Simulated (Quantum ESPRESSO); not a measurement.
# two Cr on Al sites of AlN, 4.37 Å apart: which magnetic order is lowest, part 2 of 2

Does two Cr on Al sites of AlN, 4.37 Å apart prefer parallel or opposed moments?

Quantum ESPRESSO 7.5; PBE with U = 3.5 eV on Cr d (ortho-atomic projectors); plane waves with GBRV 1.5 PBE potentials, no spin-orbit coupling.

So far, absolute magnetization (μB): step 2 (run 1, typed as ferro ++) 6.97.

**3. Start 2: antiferro +−**

pw.in

```
&CONTROL
  calculation = 'scf'
  prefix = 'pwscf'
  outdir = './tmp'
  pseudo_dir = './pseudo'
  disk_io = 'nowf'
/
&SYSTEM
  ibrav = 0
  celldm(1) = 8
  nat = 16
  ntyp = 4
  ecutwfc = 40
  ecutrho = 280
  nbnd = 60
  occupations = 'smearing'
  smearing = 'fd'
  degauss = 0.00367493
  nspin = 2
  starting_magnetization(1) = 0.2857
  starting_magnetization(2) = 0
  starting_magnetization(3) = 0
  starting_magnetization(4) = -0.2857
/
&ELECTRONS
  conv_thr = 3.2d-08
  electron_maxstep = 150
  mixing_beta = 0.3
/
ATOMIC_SPECIES
Cr1    51.9961 cr_pbe_v1.5.uspp.F.UPF
Al     26.9815 al_pbe_v1.uspp.F.UPF
N      14.0070 n_pbe_v1.2.uspp.F.UPF
Cr2    51.9961 cr_pbe_v1.5.uspp.F.UPF
CELL_PARAMETERS alat
   1.4702069249588    0.0000000000000    0.0000000000000
  -0.7351034624794    1.2732365191053    0.0000000000000
   0.0000000000000    0.0000000000000    1.1768269441107
ATOMIC_POSITIONS crystal
Cr1     0.1666666700    0.3333333300    0.0000000000
Al      0.3333333300    0.1666666700    0.5000000000
N       0.1666666700    0.3333333300    0.3820000000
N       0.3333333300    0.1666666700    0.8820000000
Al      0.1666666700    0.8333333300    0.0000000000
Al      0.3333333300    0.6666666700    0.5000000000
N       0.1666666700    0.8333333300    0.3820000000
N       0.3333333300    0.6666666700    0.8820000000
Al      0.6666666700    0.3333333300    0.0000000000
Al      0.8333333300    0.1666666700    0.5000000000
N       0.6666666700    0.3333333300    0.3820000000
N       0.8333333300    0.1666666700    0.8820000000
Al      0.6666666700    0.8333333300    0.0000000000
Cr2     0.8333333300    0.6666666700    0.5000000000
N       0.6666666700    0.8333333300    0.3820000000
N       0.8333333300    0.6666666700    0.8820000000
K_POINTS automatic
5 5 5 0 0 0
HUBBARD {ortho-atomic}
U Cr1-3d 3.5000
U Cr2-3d 3.5000
```

The run is started by

```bash
$ OMP_NUM_THREADS=1 mpirun -n 4 pw.x -nk 4 -in pw.in > pw.out
```

What it wrote:

```text
[banner, memory and clock lines left out]
Program PWSCF v.7.5 starts

     Message from routine setup:
     using ibrav=0 with symmetry is DISCOURAGED, use correct ibrav instead

     bravais-lattice index     =            0
     lattice parameter (alat)  =       8.0000  a.u.
     unit-cell volume          =    1127.8987 (a.u.)^3
     number of atoms/cell      =           16
     number of atomic types    =            4
     number of electrons       =        86.00
     number of Kohn-Sham states=           60
     kinetic-energy cutoff     =      40.0000  Ry
     charge density cutoff     =     280.0000  Ry
     scf convergence threshold =      3.2E-08
     mixing beta               =       0.3000
     number of iterations used =            8  plain     mixing
     Exchange-correlation=  SLA  PW   PBX  PBC
                           (   1   4   3   4   0   0   0)
     Hubbard projectors: ortho-atomic
     Hubbard parameters of DFT+U (Dudarev formulation) in eV:
     U(Cr1-3d) =  3.5000
     U(Cr2-3d) =  3.5000

     Internal variables: lda_plus_u =T, lda_plus_u_kind = 0

     Internal variables: orbital_resolved =F, hub_pot_fix =F, apply_U = F

     celldm(1)=   8.000000  celldm(2)=   0.000000  celldm(3)=   0.000000
     celldm(4)=   0.000000  celldm(5)=   0.000000  celldm(6)=   0.000000

     crystal axes: (cart. coord. in units of alat)
               a(1) = (   1.470207   0.000000   0.000000 )
               a(2) = (  -0.735103   1.273237   0.000000 )
               a(3) = (   0.000000   0.000000   1.176827 )

     reciprocal axes: (cart. coord. in units 2 pi/alat)
               b(1) = (  0.680176  0.392700 -0.000000 )
               b(2) = (  0.000000  0.785400  0.000000 )
               b(3) = (  0.000000 -0.000000  0.849743 )

     PseudoPot. # 1 for Cr read from file:
     cr_pbe_v1.5.uspp.F.UPF
     Pseudo is Ultrasoft + core correction, Zval = 14.0

     PseudoPot. # 2 for Al read from file:
     al_pbe_v1.uspp.F.UPF
     Pseudo is Ultrasoft + core correction, Zval =  3.0

     PseudoPot. # 3 for N  read from file:
     n_pbe_v1.2.uspp.F.UPF
     Pseudo is Ultrasoft + core correction, Zval =  5.0

     PseudoPot. # 4 for Cr read from file:
     cr_pbe_v1.5.uspp.F.UPF
     Pseudo is Ultrasoft + core correction, Zval = 14.0

     atomic species   valence    mass     pseudopotential
     Cr1              14.00    51.99610     Cr( 1.00)
     Al                3.00    26.98150     Al( 1.00)
     N                 5.00    14.00700     N ( 1.00)
     Cr2              14.00    51.99610     Cr( 1.00)

     Starting magnetic structure
     atomic species   magnetization
     Cr1             0.286
     Al              0.000
     N               0.000
     Cr2            -0.286

      6 Sym. Ops. (no inversion) found ( 4 have fractional translation)

   Cartesian axes

     site n.     atom                  positions (alat units)
         1        Cr1    tau(   1) = (   0.0000000   0.4244122   0.0000000  )
         2        Al     tau(   2) = (   0.3675517   0.2122061   0.5884135  )
         3        N      tau(   3) = (   0.0000000   0.4244122   0.4495479  )
         4        N      tau(   4) = (   0.3675517   0.2122061   1.0379614  )
         5        Al     tau(   5) = (  -0.3675517   1.0610304   0.0000000  )
         6        Al     tau(   6) = (  -0.0000000   0.8488244   0.5884135  )
         7        N      tau(   7) = (  -0.3675517   1.0610304   0.4495479  )
         8        N      tau(   8) = (  -0.0000000   0.8488244   1.0379614  )
         9        Al     tau(   9) = (   0.7351035   0.4244122   0.0000000  )
        10        Al     tau(  10) = (   1.1026552   0.2122061   0.5884135  )
        11        N      tau(  11) = (   0.7351035   0.4244122   0.4495479  )
        12        N      tau(  12) = (   1.1026552   0.2122061   1.0379614  )
        13        Al     tau(  13) = (   0.3675517   1.0610304   0.0000000  )
        14        Cr2    tau(  14) = (   0.7351035   0.8488244   0.5884135  )
        15        N      tau(  15) = (   0.3675517   1.0610304   0.4495479  )
        16        N      tau(  16) = (   0.7351035   0.8488244   1.0379614  )

     number of k points=    19  Fermi-Dirac smearing, width (Ry)=  0.0037
                       cart. coord. in units 2pi/alat
        k(    1) = (   0.0000000   0.0000000   0.0000000), wk =   0.0080000
        k(    2) = (   0.0000000   0.0000000   0.1699485), wk =   0.0160000
        k(    3) = (   0.0000000   0.0000000   0.3398970), wk =   0.0160000
        k(    4) = (   0.0000000   0.1570800   0.0000000), wk =   0.0480000
        k(    5) = (   0.0000000   0.1570800   0.1699485), wk =   0.0480000
        [... 14 further k-points ...]

     Dense  grid:    89175 G-vectors     FFT dimensions: (  64,  64,  54)

     Smooth grid:    38515 G-vectors     FFT dimensions: (  48,  48,  40)

     Check: negative core charge=   -0.000002
     Generating pointlists ...
     new r_m :   0.1842 (alat units)  1.4736 (a.u.) for type    1
     new r_m :   0.1842 (alat units)  1.4736 (a.u.) for type    2
     new r_m :   0.1842 (alat units)  1.4736 (a.u.) for type    3
     new r_m :   0.1842 (alat units)  1.4736 (a.u.) for type    4

     Initial potential from superposition of free atoms

     starting charge      83.9851, renormalised to      86.0000

     negative rho (up, down):  8.492E-04 8.492E-04

     STARTING HUBBARD OCCUPATIONS:

     =================== HUBBARD OCCUPATIONS ===================
     ------------------------ ATOM    1 ------------------------
     Tr[ns(  1)] (up, down, total) =   3.40000  0.00000  3.40000
     Atomic magnetic moment for atom   1 =   3.40000
     [... lines left out ...]
     ------------------------ ATOM   14 ------------------------
     Tr[ns( 14)] (up, down, total) =   0.00000  3.40000  3.40000
     Atomic magnetic moment for atom  14 =  -3.40000
     [... lines left out ...]
     Number of occupied Hubbard levels =    6.8000

     Atomic wfc used for Hubbard projectors are orthogonalized

     Starting wfcs are   76 randomized atomic wfcs

     Self-consistent Calculation

     iteration #  1     ecut=    40.00 Ry     beta= 0.30
     Davidson diagonalization with overlap
     ethr =  1.00E-02,  avg # of iterations =  3.4

     =================== HUBBARD OCCUPATIONS ===================
     ------------------------ ATOM    1 ------------------------
     Tr[ns(  1)] (up, down, total) =   3.43706  0.40016  3.83722
     Atomic magnetic moment for atom   1 =   3.03690
     [... lines left out ...]
     ------------------------ ATOM   14 ------------------------
     Tr[ns( 14)] (up, down, total) =   0.40015  3.43751  3.83766
     Atomic magnetic moment for atom  14 =  -3.03735
     [... lines left out ...]
     Number of occupied Hubbard levels =    7.6749

     negative rho (up, down):  1.469E-03 1.469E-03

     total energy              =    -552.52827837 Ry
     estimated scf accuracy    <       3.87071789 Ry

     total magnetization       =    -0.00 Bohr mag/cell
     absolute magnetization    =     6.59 Bohr mag/cell

     iteration #  2     ecut=    40.00 Ry     beta= 0.30
     Davidson diagonalization with overlap
     ethr =  4.50E-03,  avg # of iterations =  2.0

     negative rho (up, down):  2.210E-03 2.210E-03

     total energy              =    -553.00779318 Ry
     estimated scf accuracy    <       0.40140146 Ry

     total magnetization       =     0.00 Bohr mag/cell
     absolute magnetization    =     7.04 Bohr mag/cell

     [... further iterations left out ...]

     iteration # 18     ecut=    40.00 Ry     beta= 0.30
     Davidson diagonalization with overlap
     ethr =  8.24E-11,  avg # of iterations =  2.1

     negative rho (up, down):  3.915E-03 3.915E-03

     total energy              =    -553.10267315 Ry
     estimated scf accuracy    <       0.00000006 Ry

     total magnetization       =     0.00 Bohr mag/cell
     absolute magnetization    =     6.82 Bohr mag/cell

     iteration # 19     ecut=    40.00 Ry     beta= 0.30
     Davidson diagonalization with overlap
     ethr =  6.42E-11,  avg # of iterations =  2.0

     negative rho (up, down):  3.915E-03 3.915E-03

     Magnetic moment per site  (integrated on atomic sphere of radius R)
     atom   1 (R=0.184)  charge= 10.7327  magn=  2.3423
     atom   2 (R=0.184)  charge=  0.4642  magn= -0.0024
     atom   3 (R=0.184)  charge=  4.1783  magn= -0.0332
     atom   4 (R=0.184)  charge=  4.1749  magn= -0.0546
     atom   5 (R=0.184)  charge=  0.4642  magn=  0.0024
     atom   6 (R=0.184)  charge=  0.4642  magn= -0.0024
     atom   7 (R=0.184)  charge=  4.1749  magn=  0.0546
     atom   8 (R=0.184)  charge=  4.1749  magn= -0.0546
     atom   9 (R=0.184)  charge=  0.4642  magn=  0.0024
     atom  10 (R=0.184)  charge=  0.4642  magn= -0.0024
     atom  11 (R=0.184)  charge=  4.1749  magn=  0.0546
     atom  12 (R=0.184)  charge=  4.1749  magn= -0.0546
     atom  13 (R=0.184)  charge=  0.4642  magn=  0.0024
     atom  14 (R=0.184)  charge= 10.7327  magn= -2.3423
     atom  15 (R=0.184)  charge=  4.1749  magn=  0.0546
     atom  16 (R=0.184)  charge=  4.1783  magn=  0.0332

     End of self-consistent calculation

     =================== HUBBARD OCCUPATIONS ===================
     ------------------------ ATOM    1 ------------------------
     Tr[ns(  1)] (up, down, total) =   3.64285  0.65530  4.29815
     Atomic magnetic moment for atom   1 =   2.98756
     [... lines left out ...]
     ------------------------ ATOM   14 ------------------------
     Tr[ns( 14)] (up, down, total) =   0.65530  3.64288  4.29818
     Atomic magnetic moment for atom  14 =  -2.98758
     [... lines left out ...]
     Number of occupied Hubbard levels =    8.5963

     [... lines left out ...]
     the Fermi energy is    10.9194 ev

!    total energy              =    -553.10267321 Ry
     estimated scf accuracy    <          6.1E-09 Ry
     smearing contrib. (-TS)   =      -0.00276104 Ry
     internal energy E=F+TS    =    -553.09991216 Ry

     The total energy is F=E-TS. E is the sum of the following terms:
     one-electron contribution =    -269.47863388 Ry
     hartree contribution      =     182.05247524 Ry
     xc contribution           =    -115.59788703 Ry
     ewald contribution        =    -350.39620914 Ry
     Hubbard energy            =       0.32034265 Ry

     total magnetization       =    -0.00 Bohr mag/cell
     absolute magnetization    =     6.82 Bohr mag/cell

     convergence has been achieved in  19 iterations
```

The job ended after 76 s (4 MPI ranks of AMD EPYC 9R14 (Zen 4), shared host; peak memory 1.1 GiB).

Spin moment in the atom's sphere by atom:

| atom | spin moment in the atom's sphere (μB) |
| --- | --- |
| Cr1 | 2.34 |
| Al2 | 0.00 |
| N3 | -0.03 |
| N4 | -0.05 |
| Al5 | 0.00 |
| Al6 | 0.00 |
| N7 | 0.05 |
| N8 | -0.05 |
| Al9 | 0.00 |
| Al10 | 0.00 |
| N11 | 0.05 |
| N12 | -0.05 |
| Al13 | 0.00 |
| Cr14 | -2.34 |
| N15 | 0.05 |
| N16 | 0.03 |

Read from the output:

```yaml
smearing_term_ts: 0.03757 eV
magnetization: 0 μB
absolute_magnetization: 6.823 μB
final_state: antiferromagnetic
```

Spin density in the ac plane at fractional y = 0.333, with atoms of Cr and N and Al within 0.2 Å of it.

Ten even steps from '_' (-0.1 e/Å³) to '@' (3.0 e/Å³), each cell a mean:
```
__::####==________________________
__........________________________
__________________________________
__________________________________
__________________________________
__________________________________
__________________________________
__________________________________
__________________________________
__________________________________
__________________________________
__..::::::________________________
__--@@@@==________________________
```
Columns run along a (6.2 Å), rows up along c (5.0 Å). Atoms in or near the plane, at fractional coordinates: Cr at (0.17, 0.00), N at (0.17, 0.38), Al at (0.67, 0.00), N at (0.67, 0.38).

Valence density in the ac plane at fractional y = 0.333, with atoms of Cr and N and Al within 0.2 Å of it. It is the smooth field of the valence electrons, not physical close to the nuclei.

Ten steps, logarithmic in the rise over the least value, from '_' (0 e/Å³) to '@' (12 e/Å³), each cell a mean:
```
--##@@@@%%==----::::__..__..::----
::==****==------::::______::::----
............::::::..______..::::::
____________......__________......
____....____________......________
..::----::..____..::------::..____
::==****++--..__::--++**++==::....
--++####**--....::==**##**++::....
--++**##++--..__..==**##**==::__..
..--++++==::____..::==++==--..____
..--====--..______..::--::..______
::++%%%%**::..____..______________
--##@@@@%%==::::::..__--......::::
```
Columns run along a (6.2 Å), rows up along c (5.0 Å). Atoms in or near the plane, at fractional coordinates: Cr at (0.17, 0.00), N at (0.17, 0.38), Al at (0.67, 0.00), N at (0.67, 0.38).

**4. Energies of the orders**

An order is kept where moments of 0.15 μB or more survive with the typed signs; meshes match where a doubled cell samples the same k points as the first cell.

Orders:

| start | final state | typed order kept | energy over the lowest (meV a seeded atom) | largest site moment (μB) | net moment (μB a cell of the first run) | mesh matched | CPU time (s) |
| --- | --- | --- | --- | --- | --- | --- | --- |
| ferro ++ | ferromagnetic | yes | 0 | 2.347 | 6 | yes | 211.3 |
| antiferro +- | antiferromagnetic | yes | 16.6 | 2.342 | 0 | yes | 302.7 |

**5. Occupations of the corrected shells in the lowest state**

Occupations of the Hubbard shells:

| block | type | shell | spin | electrons | occupation numbers |
| --- | --- | --- | --- | --- | --- |
| 1 | Cr | 3d | up | 3.649 | 0.356 0.666 0.666 0.981 0.981 |
| 1 | Cr | 3d | down | 0.6517 | 0.064 0.064 0.167 0.167 0.189 |
| 14 | Cr | 3d | up | 3.649 | 0.356 0.666 0.666 0.981 0.981 |
| 14 | Cr | 3d | down | 0.6517 | 0.064 0.064 0.167 0.167 0.189 |

**6. What came out**

```
lowest state found      : ferromagnetic (from ferro ++)
largest site moment     : 2.35 μB
next state with moments : antiferromagnetic, 16.6 meV a seeded atom higher
```

**Reading.** This is the lowest of 2 collinear or spinless starts, no proof of the ground state. Degenerate orbitals of a corrected shell are partly filled. Whether a state of lower symmetry lies under this one was not tested; under a U it often does. The cell was built by rule and the atoms were not relaxed, which can move these energies.

[Logs and program files are shortened in this print: banners, set-up blocks, solver, clock and traceback lines can be left out without a mark of their own.]

[Logs are printed without paths, hosts, clocks, repeated set-up lines and the standing remarks that a program may print on its own settings, such as how far it seeks lower states.]

[Hosts, paths, dates, database ids (printed as entryN), source tags and the programs' standing remarks are cut or masked in the printed files.]

[Where a cell is said to come from a database of computed structures, the database is the Materials Project.]
